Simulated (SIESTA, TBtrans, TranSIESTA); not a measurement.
# Transport through B chain with one bond drawn out by 0.3 Å, first of a series, part 4 of 5

How does the conductance change along a series of junctions, the first being B chain with one bond drawn out by 0.3 Å? The current runs along the third cell vector; the first and last atoms are layers of the leads.

SIESTA 5.4.2, TranSIESTA 5.4.2 and TBtrans 5.4.2; PBE, numerical atomic orbitals (DZP), PseudoDojo norm-conserving files converted to PSML; Green functions with half-infinite leads (the session's first sound run).

So far, transmission at the Fermi level: step 4 (transmission at zero bias, case stretch 0.3 Å) 1.80; step 8 (another cell, case stretch 0.7 Å) 1.06; step 10 (another cell, case stretch 0.7 Å, bias 0.5 V) 1.08; step 11 (another cell, case stretch 1.2 Å) 0.300; step 13 (another cell, case stretch 1.2 Å, bias 0.5 V) 0.304.

## Step 14: T(E) at 0 V, case stretch 1.8 Å

Level of this step: PBE, numerical atomic orbitals (DZP), PseudoDojo norm-conserving files converted to PSML; open system by non-equilibrium Green functions (TBtrans).

Changed here: stretch 1.8 Å. The self-consistent run for this step, of the same form as before, is left out; it ended after 33 cycles with 0.0057 electron out of balance.

Contents of TBT.fdf:

```
TS.Voltage 0 eV
%block TBT.k
  1 0 0 0.0
  0 1 0 0.0
  0 0 1 0.0
%endblock TBT.k
%block TBT.Contour.line
  from -2.0125 eV to 2.0125 eV
  delta 0.025 eV
  method mid-rule
%endblock TBT.Contour.line
TBT.T.Bulk true
TBT.DOS.Gf true
TBT.T.Eig 3
TBT.Elecs.Eta 0.0001 eV
TBT.DOS.A true
TBT.Current.Orb true
%include DEV.fdf
```

The run is started by

```sh
$ OMP_NUM_THREADS=1 mpirun -n 4 tbtrans TBT.fdf > s3.tbt0.out
```

Output:

```text
[set-up: chosen lines alone; mixer, timer, moment and ruler lines and repeats of a warning are left out throughout]
                           *  WELCOME TO TBtrans  *
reinit: Reading from file TBT.fdf
reinit: System Label: DEV
tbt: Number of transport k-points = 1
tbt: Electronic temperature (reference)             =  300.0000 K
tbt: No applied bias
tbt:           >> Electrodes <<
tbt: >> Left
tbt:   Chemical shift                               =    0.000000 eV
tbt:   Electronic temperature                       =  300.000000 K
[...]
tbt:   Chemical shift                               =    0.000000 eV
tbt:   Electronic temperature                       =  300.000000 K
tbt:   Electrode self-energy imaginary Eta          =  0.1000E-03 eV
ts:              >> TBtrans contour <<
 Left principal cell is perfect!
 Right principal cell is perfect!
Region (4): [A]-device
  [ 6 -- 9 ]
  [ 1 -- 5 ]
  [ 6 -- 8 ]
  [ 10 -- 14 ]
  [ 7 -- 9 ]
Region (2): [TRI] device region
tbt: [memory] sum of electrode and sparse: 788.625 kB
tbt: Estimated file size of DEV.TBT.nc: 1.651 MB
[...]
Currents (ensure entire Fermi function window):
Left -> Right, V [V] / I [A]:  0.00000     V /  0.00000     A
Left -> Right, V [V] / P [W]:  0.00000     V /  0.00000     W
```

Elapsed: 3.1 s, on 4 MPI ranks of Intel Xeon Platinum 8259CL at 2.50GHz (Skylake/Cascade Lake), shared host; peak memory 0.2 GiB.

The conductance is 0.0425 G0, 0.024 times that of the case stretch 0.3 Å. The largest eigenchannels at the Fermi level pass 0.021 and 0.021.

## Step 15: Self-consistent junction under bias, case stretch 1.8 Å, bias 0.5 V

This step: PBE, numerical atomic orbitals (DZP), PseudoDojo norm-conserving files converted to PSML; open system by non-equilibrium Green functions (TranSIESTA 5.4.2).

At this level the bias starts from its own zero-bias density: 0.5 V.

Contents of DEV.fdf:

```
SystemLabel DEV
NumberOfAtoms 14
NumberOfSpecies 1
%block ChemicalSpeciesLabel
  1 5 B
%endblock ChemicalSpeciesLabel
LatticeConstant 1.0 Ang
%block LatticeVectors
  9.000000 0.000000 0.000000
  0.000000 9.000000 0.000000
  0.000000 0.000000 23.500000
%endblock LatticeVectors
AtomicCoordinatesFormat Ang
%block AtomicCoordinatesAndAtomicSpecies
  4.500000 4.500000 0.775000 1
  4.500000 4.500000 2.325000 1
  4.500000 4.500000 3.875000 1
  4.500000 4.500000 5.425000 1
  4.500000 4.500000 6.975000 1
  4.500000 4.500000 8.525000 1
  4.500000 4.500000 10.075000 1
  4.500000 4.500000 13.425000 1
  4.500000 4.500000 14.975000 1
  4.500000 4.500000 16.525000 1
  4.500000 4.500000 18.075000 1
  4.500000 4.500000 19.625000 1
  4.500000 4.500000 21.175000 1
  4.500000 4.500000 22.725000 1
%endblock AtomicCoordinatesAndAtomicSpecies
XC.Functional GGA
XC.Authors PBE
PAO.BasisSize DZP
PAO.EnergyShift 0.01 Ry
PAO.SplitNorm 0.15
Mesh.Cutoff 250 Ry
ElectronicTemperature 300 K
Spin non-polarized
MaxSCFIterations 120
SCF.MustConverge true
SCF.DM.Tolerance 0.002
SCF.H.Tolerance 0.03 eV
TS.SCF.DM.Tolerance 0.0001
TS.SCF.H.Tolerance 3.675e-04 Ry
SCF.Mixer.Method Pulay
SCF.Mixer.Weight 0.1
SCF.Mixer.History 4
WriteMullikenPop 1
%block kgrid.MonkhorstPack
  1 0 0 0.0
  0 1 0 0.0
  0 0 7 0.0
%endblock kgrid.MonkhorstPack
%block TS.Elecs
  Left
  Right
%endblock TS.Elecs
%block TS.Elec.Left
  HS ELEC.TSHS
  chemical-potential Left
  semi-inf-direction -A3
  electrode-position 1
  bulk true
  Eta 0.0001 eV
  Out-of-core true
  tbt.Out-of-core false
%endblock TS.Elec.Left
%block TS.Elec.Right
  HS ELEC.TSHS
  chemical-potential Right
  semi-inf-direction +A3
  electrode-position end -1
  bulk true
  Eta 0.0001 eV
  Out-of-core true
  tbt.Out-of-core false
%endblock TS.Elec.Right
%block TS.ChemPots
  Left
  Right
%endblock TS.ChemPots
%block TS.ChemPot.Left
  mu V/2
  contour.eq
    begin
      C-Left
      T-Left
    end
%endblock TS.ChemPot.Left
%block TS.Contour.C-Left
  part circle
  from -30.0 eV + V/2 to -10 kT + V/2
  points 25
  method g-legendre
%endblock TS.Contour.C-Left
%block TS.Contour.T-Left
  part tail
  from prev to inf
  points 10
  method g-fermi
%endblock TS.Contour.T-Left
%block TS.ChemPot.Right
  mu -V/2
  contour.eq
    begin
      C-Right
      T-Right
    end
%endblock TS.ChemPot.Right
%block TS.Contour.C-Right
  part circle
  from -30.0 eV - V/2 to -10 kT - V/2
  points 25
  method g-legendre
%endblock TS.Contour.C-Right
%block TS.Contour.T-Right
  part tail
  from prev to inf
  points 10
  method g-fermi
%endblock TS.Contour.T-Right
TS.Elecs.Neglect.Principal true
TS.Contours.Eq.Pole 2.5 eV
%block TS.Contours.nEq
  neq
%endblock TS.Contours.nEq
%block TS.Contour.nEq.neq
  part line
  from -|V|/2 - 5 kT to |V|/2 + 5 kT
  delta 0.02 eV
  method mid-rule
%endblock TS.Contour.nEq.neq
SaveElectrostaticPotential true
DM.UseSaveDM true
SolutionMethod transiesta
TS.Voltage 0.5 eV
TS.SCF.dQ.Converge false
TS.Contours.nEq.Eta 0.005 eV
```

The run is started by

```sh
$ OMP_NUM_THREADS=1 mpirun -n 4 siesta DEV.fdf > s3.scf0.5.out
```

Output:

```text
[...]
initatomlists: Number of atoms, orbitals, and projectors:     14   182   112
siesta: k-grid: Number of k-points = 4
ts: Voltage                                         =    0.5000 Volts
Attempting to read DM, EDM from TSDE file... Succeeded...
InitMesh: MESH = 90 x 90 x 240 = 1944000
[...]
iscf     Eharris(eV)        E_KS(eV)     FreeEng(eV)     dDmax    Ef(eV) dHmax(eV)
[...]
ts-scf:   23    -1600.333895    -1600.334058    -1600.334058  0.000403 -5.528803  0.000771
ts-q:    10.402    13.720     1.419    13.720     1.403 -0.540E-02
[...]
ts-q:    10.402    13.720     1.419    13.720     1.403 -0.540E-02
ts-scf:   26    -1600.333598    -1600.333645    -1600.333645  0.000012 -5.528803  0.000230
[...]
SCF Convergence by DM+H criterion
max |DM_out - DM_in|         :     0.0000119438
max |H_out - H_in|      (eV) :     0.0002298747
     Q(TS) - Q(dev)          :    -0.0053999230
SCF cycle converged after 26 iterations
Total charge                  [Q]  :     41.99460
Excess charge                [dQ]  : -5.39992E-03
siesta:         Total =   -1085.131125
siesta:         Fermi =      -5.528803
dhscf: Vacuum level (max, mean) =    0.106030   -0.180483 eV
Job completed
```

It took 27 s on 4 MPI ranks; peak memory 0.94 GiB.

The open region is not held to a fixed charge; it ends 0.0054 electron under neutrality, which is small.

## Step 16: Transmission and current under bias, case stretch 1.8 Å, bias 0.5 V

This step: PBE, numerical atomic orbitals (DZP), PseudoDojo norm-conserving files converted to PSML; open system by non-equilibrium Green functions (TBtrans 5.4.2).

TBT.fdf, as its differences from that of step 14:

```diff
@@ -1,2 +1,2 @@
-TS.Voltage 0 eV
+TS.Voltage 0.5 eV
 %block TBT.k
```

The run is started by

```sh
$ OMP_NUM_THREADS=1 mpirun -n 4 tbtrans TBT.fdf > s3.tbt0.5.out
```

Output:

```text
[set-up: chosen lines alone; mixer, timer, moment and ruler lines and repeats of a warning are left out throughout]
                           *  WELCOME TO TBtrans  *
reinit: Reading from file TBT.fdf
reinit: System Label: DEV
tbt: Number of transport k-points = 1
tbt: Electronic temperature (reference)             =  300.0000 K
tbt: Voltage                                        =    0.5000 Volts
tbt:           >> Electrodes <<
tbt: >> Left
tbt:   Chemical shift                               =    0.250000 eV
tbt:   Electronic temperature                       =  300.000000 K
[...]
tbt:   Chemical shift                               =   -0.250000 eV
tbt:   Electronic temperature                       =  300.000000 K
tbt:   Electrode self-energy imaginary Eta          =  0.1000E-03 eV
ts:              >> TBtrans contour <<
 Left principal cell is perfect!
 Right principal cell is perfect!
Region (4): [A]-device
  [ 6 -- 9 ]
  [ 1 -- 5 ]
  [ 6 -- 8 ]
  [ 10 -- 14 ]
  [ 7 -- 9 ]
Region (2): [TRI] device region
tbt: [memory] sum of electrode and sparse: 788.625 kB
tbt: Estimated file size of DEV.TBT.nc: 1.651 MB
[...]
Currents (ensure entire Fermi function window):
Left -> Right, V [V] / I [A]: 0.500000     V / 0.823107E-06 A
Left -> Right, V [V] / P [W]: 0.500000     V / -.204140E-06 W
```

Wall time 2.2 s (4 MPI ranks); peak memory 0.2 GiB.

The current is 1.65 μA for both spins, so I/V is 0.0425 G0. TBtrans prints one spin, half of that. By hand: Landauer's sum over the window from -0.25 to 0.25 eV: T at five even points is 0.0409, 0.0423, 0.0428, 0.0430, 0.0429, Simpson's rule gives a mean of 0.0425, and I ≈ 77.48 µS × 0.0425 × 0.5 V = 1.65 μA, with sharp Fermi edges.

## Step 17: T(E) at 0 V, case stretch 2.5 Å

Changed here: stretch 2.5 Å. The self-consistent run for this step, of the same form as before, is left out; it ended after 44 cycles with 0.0084 electron out of balance.

TBT.fdf, as its differences from that of step 16:

```diff
@@ -1,2 +1,2 @@
-TS.Voltage 0.5 eV
+TS.Voltage 0 eV
 %block TBT.k
```

The run is started by

```sh
$ OMP_NUM_THREADS=1 mpirun -n 4 tbtrans TBT.fdf > s4.tbt0.out
```

Output:

```text
[set-up: chosen lines alone; mixer, timer, moment and ruler lines and repeats of a warning are left out throughout]
                           *  WELCOME TO TBtrans  *
reinit: Reading from file TBT.fdf
reinit: System Label: DEV
tbt: Number of transport k-points = 1
tbt: Electronic temperature (reference)             =  300.0000 K
tbt: No applied bias
tbt:           >> Electrodes <<
tbt: >> Left
tbt:   Chemical shift                               =    0.000000 eV
tbt:   Electronic temperature                       =  300.000000 K
[...]
tbt:   Chemical shift                               =    0.000000 eV
tbt:   Electronic temperature                       =  300.000000 K
tbt:   Electrode self-energy imaginary Eta          =  0.1000E-03 eV
ts:              >> TBtrans contour <<
 Left principal cell is perfect!
 Right principal cell is perfect!
Region (4): [A]-device
  [ 6 -- 9 ]
  [ 1 -- 5 ]
  [ 6 -- 7 ]
  [ 10 -- 14 ]
  [ 8 -- 9 ]
Region (3): [TRI] device region
tbt: [memory] sum of electrode and sparse: 764.492 kB
tbt: Estimated file size of DEV.TBT.nc: 1.511 MB
[...]
Currents (ensure entire Fermi function window):
Left -> Right, V [V] / I [A]:  0.00000     V /  0.00000     A
Left -> Right, V [V] / P [W]:  0.00000     V /  0.00000     W
```

Run time: 2.2 s. Hardware: 4 MPI ranks; peak memory 0.21 GiB.

The conductance is 0.00277 G0, 0.0015 times that of the case stretch 0.3 Å. The largest eigenchannels at the Fermi level pass 0.0014 and 0.0014. The thermopower is negative, since T(E) rises through the Fermi level. By hand: Mott's formula S = −(π²k²T/3e) d ln T/dE has the factor 7.33 µV/K × eV at 300 K; T(−0.05 eV) = 0.002732 and T(+0.05 eV) = 0.002809 give a slope of 0.276 per eV and S ≈ -2.02 µV/K, against -2.04 from the full integral.

## Step 18: The open system under bias, case stretch 2.5 Å, bias 0.5 V

This step: PBE, numerical atomic orbitals (DZP), PseudoDojo norm-conserving files converted to PSML; open system by non-equilibrium Green functions (TranSIESTA 5.4.2).

At this level the bias starts from its own zero-bias density: 0.5 V.

DEV.fdf, as its differences from that of step 15:

```diff
@@ -10,3 +10,3 @@
   0.000000 9.000000 0.000000
-  0.000000 0.000000 23.500000
+  0.000000 0.000000 24.200000
 %endblock LatticeVectors
@@ -21,9 +21,9 @@
   4.500000 4.500000 10.075000 1
-  4.500000 4.500000 13.425000 1
-  4.500000 4.500000 14.975000 1
-  4.500000 4.500000 16.525000 1
-  4.500000 4.500000 18.075000 1
-  4.500000 4.500000 19.625000 1
-  4.500000 4.500000 21.175000 1
-  4.500000 4.500000 22.725000 1
+  4.500000 4.500000 14.125000 1
+  4.500000 4.500000 15.675000 1
+  4.500000 4.500000 17.225000 1
+  4.500000 4.500000 18.775000 1
+  4.500000 4.500000 20.325000 1
+  4.500000 4.500000 21.875000 1
+  4.500000 4.500000 23.425000 1
 %endblock AtomicCoordinatesAndAtomicSpecies
```

The run is started by

```sh
$ OMP_NUM_THREADS=1 mpirun -n 4 siesta DEV.fdf > s4.scf0.5.out
```

Output:

```text
[...]
initatomlists: Number of atoms, orbitals, and projectors:     14   182   112
siesta: k-grid: Number of k-points = 4
ts: Voltage                                         =    0.5000 Volts
Attempting to read DM, EDM from TSDE file... Succeeded...
InitMesh: MESH = 90 x 90 x 240 = 1944000
[...]
iscf     Eharris(eV)        E_KS(eV)     FreeEng(eV)     dDmax    Ef(eV) dHmax(eV)
[...]
ts-scf:   40    -1599.515570    -1599.515449    -1599.515449  0.000431 -5.525501  0.006560
ts-q:    10.413    13.728     1.406    13.728     1.388 -0.571E-02
[...]
ts-q:    10.413    13.728     1.406    13.728     1.388 -0.572E-02
ts-scf:   43    -1599.515686    -1599.515525    -1599.515525  0.000064 -5.525501  0.000935
[...]
SCF Convergence by DM+H criterion
max |DM_out - DM_in|         :     0.0000641701
max |H_out - H_in|      (eV) :     0.0009353638
     Q(TS) - Q(dev)          :    -0.0057151939
SCF cycle converged after 43 iterations
Total charge                  [Q]  :     41.99428
Excess charge                [dQ]  : -5.71519E-03
siesta:         Total =   -1084.157017
siesta:         Fermi =      -5.525501
dhscf: Vacuum level (max, mean) =    0.104940   -0.158079 eV
Job completed
```

The job ended after 42 s (4 MPI ranks; peak memory 0.94 GiB).

The open region is not held to a fixed charge; it ends 0.0057 electron under neutrality, which is small. The potential overshoots the leads' levels inside the junction.

## Step 19: Transmission and current under bias, case stretch 2.5 Å, bias 0.5 V

This step: PBE, numerical atomic orbitals (DZP), PseudoDojo norm-conserving files converted to PSML; open system by non-equilibrium Green functions (TBtrans 5.4.2).

TBT.fdf, as its differences from that of step 17:

```diff
@@ -1,2 +1,2 @@
-TS.Voltage 0 eV
+TS.Voltage 0.5 eV
 %block TBT.k
```

The run is started by

```sh
$ OMP_NUM_THREADS=1 mpirun -n 4 tbtrans TBT.fdf > s4.tbt0.5.out
```

Output:

```text
[set-up: chosen lines alone; mixer, timer, moment and ruler lines and repeats of a warning are left out throughout]
                           *  WELCOME TO TBtrans  *
reinit: Reading from file TBT.fdf
reinit: System Label: DEV
tbt: Number of transport k-points = 1
tbt: Electronic temperature (reference)             =  300.0000 K
tbt: Voltage                                        =    0.5000 Volts
tbt:           >> Electrodes <<
tbt: >> Left
tbt:   Chemical shift                               =    0.250000 eV
tbt:   Electronic temperature                       =  300.000000 K
[...]
tbt:   Chemical shift                               =   -0.250000 eV
tbt:   Electronic temperature                       =  300.000000 K
tbt:   Electrode self-energy imaginary Eta          =  0.1000E-03 eV
ts:              >> TBtrans contour <<
 Left principal cell is perfect!
 Right principal cell is perfect!
Region (4): [A]-device
  [ 6 -- 9 ]
  [ 1 -- 5 ]
  [ 6 -- 7 ]
  [ 10 -- 14 ]
  [ 8 -- 9 ]
Region (3): [TRI] device region
tbt: [memory] sum of electrode and sparse: 764.492 kB
tbt: Estimated file size of DEV.TBT.nc: 1.511 MB
[...]
Currents (ensure entire Fermi function window):
Left -> Right, V [V] / I [A]: 0.500000     V / 0.418758E-07 A
Left -> Right, V [V] / P [W]: 0.500000     V / -.993036E-08 W
```

Run time: 2.8 s. Hardware: 4 MPI ranks; peak memory 0.21 GiB.

The current is 83.8 nA for both spins, so I/V is 0.00216 G0. TBtrans prints one spin, half of that. It rests on the potential of the step before, which overshoots the leads' levels, so it shares that doubt. By hand: Landauer's sum over the window from -0.25 to 0.25 eV: T at five even points is 0.00185, 0.00203, 0.00217, 0.00228, 0.00238, Simpson's rule gives a mean of 0.00215, and I ≈ 77.48 µS × 0.00215 × 0.5 V = 83.3 nA, with sharp Fermi edges.

## Step 20: T(E) at 0 V, case stretch 3.2 Å

Changed here: stretch 3.2 Å. The self-consistent run for this step, of the same form as before, is left out; it ended after 42 cycles with 0.012 electron out of balance.

TBT.fdf, as its differences from that of step 19:

```diff
@@ -1,2 +1,2 @@
-TS.Voltage 0.5 eV
+TS.Voltage 0 eV
 %block TBT.k
```

The run is started by

```sh
$ OMP_NUM_THREADS=1 mpirun -n 4 tbtrans TBT.fdf > s5.tbt0.out
```

Output:

```text
[set-up: chosen lines alone; mixer, timer, moment and ruler lines and repeats of a warning are left out throughout]
                           *  WELCOME TO TBtrans  *
reinit: Reading from file TBT.fdf
reinit: System Label: DEV
tbt: Number of transport k-points = 1
tbt: Electronic temperature (reference)             =  300.0000 K
tbt: No applied bias
tbt:           >> Electrodes <<
tbt: >> Left
tbt:   Chemical shift                               =    0.000000 eV
tbt:   Electronic temperature                       =  300.000000 K
[...]
tbt:   Chemical shift                               =    0.000000 eV
tbt:   Electronic temperature                       =  300.000000 K
tbt:   Electrode self-energy imaginary Eta          =  0.1000E-03 eV
ts:              >> TBtrans contour <<
 Left principal cell is perfect!
 Right principal cell is perfect!
Region (4): [A]-device
  [ 6 -- 9 ]
  [ 1 -- 5 ]
  [ 6 -- 7 ]
  [ 10 -- 14 ]
  [ 8 -- 9 ]
Region (3): [TRI] device region
tbt: [memory] sum of electrode and sparse: 749.766 kB
tbt: Estimated file size of DEV.TBT.nc: 1.332 MB
[...]
Currents (ensure entire Fermi function window):
Left -> Right, V [V] / I [A]:  0.00000     V /  0.00000     A
Left -> Right, V [V] / P [W]:  0.00000     V /  0.00000     W
```

It took 3 s on 4 MPI ranks; peak memory 0.21 GiB.

The conductance is 1.1e-4 G0, 5.9e-5 times that of the case stretch 0.3 Å. The largest eigenchannels at the Fermi level pass 5.3e-5 and 5.3e-5. The thermopower is negative, since T(E) rises through the Fermi level.

## Step 21: Comparing the runs

The runs compared:

| case | conductance (G₀) | thermopower (μV/K) |
| --- | --- | --- |
| stretch 0.3 Å | 1.798 | 0.1104 |
| stretch 0.7 Å | 1.058 | 0.3875 |
| stretch 1.2 Å | 0.3002 | 0.3139 |
| stretch 1.8 Å | 0.04253 | -0.2759 |
| stretch 2.5 Å | 0.002770 | -2.037 |
| stretch 3.2 Å | 1.07e-4 | -4.371 |

The runs together. The transmission by energy, zero at the Fermi level:

| energy (eV) | stretch 0.3 Å | stretch 0.7 Å | stretch 1.2 Å | stretch 1.8 Å | stretch 2.5 Å | stretch 3.2 Å |
| --- | --- | --- | --- | --- | --- | --- |
| -2.000 | 0 | 0 | 0 | 0 | 0 | 0 |
| -1.800 | 0 | 0 | 0 | 0 | 0 | 0 |
| -1.600 | 0 | 0 | 0 | 0 | 0 | 0 |
| -1.400 | 0 | 0 | 0 | 0 | 0 | 0 |
| -1.200 | 0 | 0 | 0 | 0 | 0 | 0 |
| -1.000 | 0 | 0 | 0 | 0 | 0 | 0 |
| -0.800 | 1.64 | 0.688 | 0.141 | 0.0175 | 8.9e-4 | 2.5e-5 |
| -0.600 | 1.77 | 0.965 | 0.245 | 0.0322 | 0.00177 | 5.5e-5 |
| -0.400 | 1.80 | 1.04 | 0.286 | 0.0390 | 0.00228 | 7.6e-5 |
| -0.225 | 1.80 | 1.06 | 0.299 | 0.0415 | 0.00255 | 9.1e-5 |
| -0.200 | 1.80 | 1.06 | 0.300 | 0.0417 | 0.00258 | 9.4e-5 |
| -0.175 | 1.80 | 1.06 | 0.300 | 0.0419 | 0.00261 | 9.5e-5 |
| -0.075 | 1.80 | 1.06 | 0.301 | 0.0424 | 0.00271 | 1.0e-4 |
| 0.000 | 1.80 | 1.06 | 0.300 | 0.0425 | 0.00277 | 1.1e-4 |
| 0.200 | 1.79 | 1.04 | 0.296 | 0.0425 | 0.00290 | 1.2e-4 |
| 0.400 | 1.78 | 1.02 | 0.289 | 0.0423 | 0.00301 | 1.3e-4 |
| 0.600 | 1.77 | 1.00 | 0.282 | 0.0420 | 0.00311 | 1.4e-4 |
| 0.800 | 1.77 | 0.986 | 0.277 | 0.0418 | 0.00322 | 1.5e-4 |
| 1.000 | 1.76 | 0.969 | 0.272 | 0.0418 | 0.00334 | 1.7e-4 |
| 1.200 | 1.75 | 0.955 | 0.268 | 0.0421 | 0.00348 | 1.8e-4 |
| 1.400 | 1.74 | 0.942 | 0.266 | 0.0426 | 0.00365 | 2.0e-4 |
| 1.600 | 1.74 | 0.933 | 0.265 | 0.0433 | 0.00384 | 2.2e-4 |
| 1.800 | 1.73 | 0.925 | 0.265 | 0.0443 | 0.00407 | 2.4e-4 |
| 2.000 | 1.73 | 0.920 | 0.266 | 0.0455 | 0.00432 | 2.6e-4 |

[end of part 4 of 5]

[Logs are printed without paths, hosts, clocks, repeated set-up lines and the standing remarks that a program may print on its own settings, such as how far it seeks lower states.]

[Hosts, paths, dates, database ids (printed as entryN), source tags and the programs' standing remarks are cut or masked in the printed files.]

[The hand estimate by Mott's formula is printed only where it lies within 25 % of the full integral.]
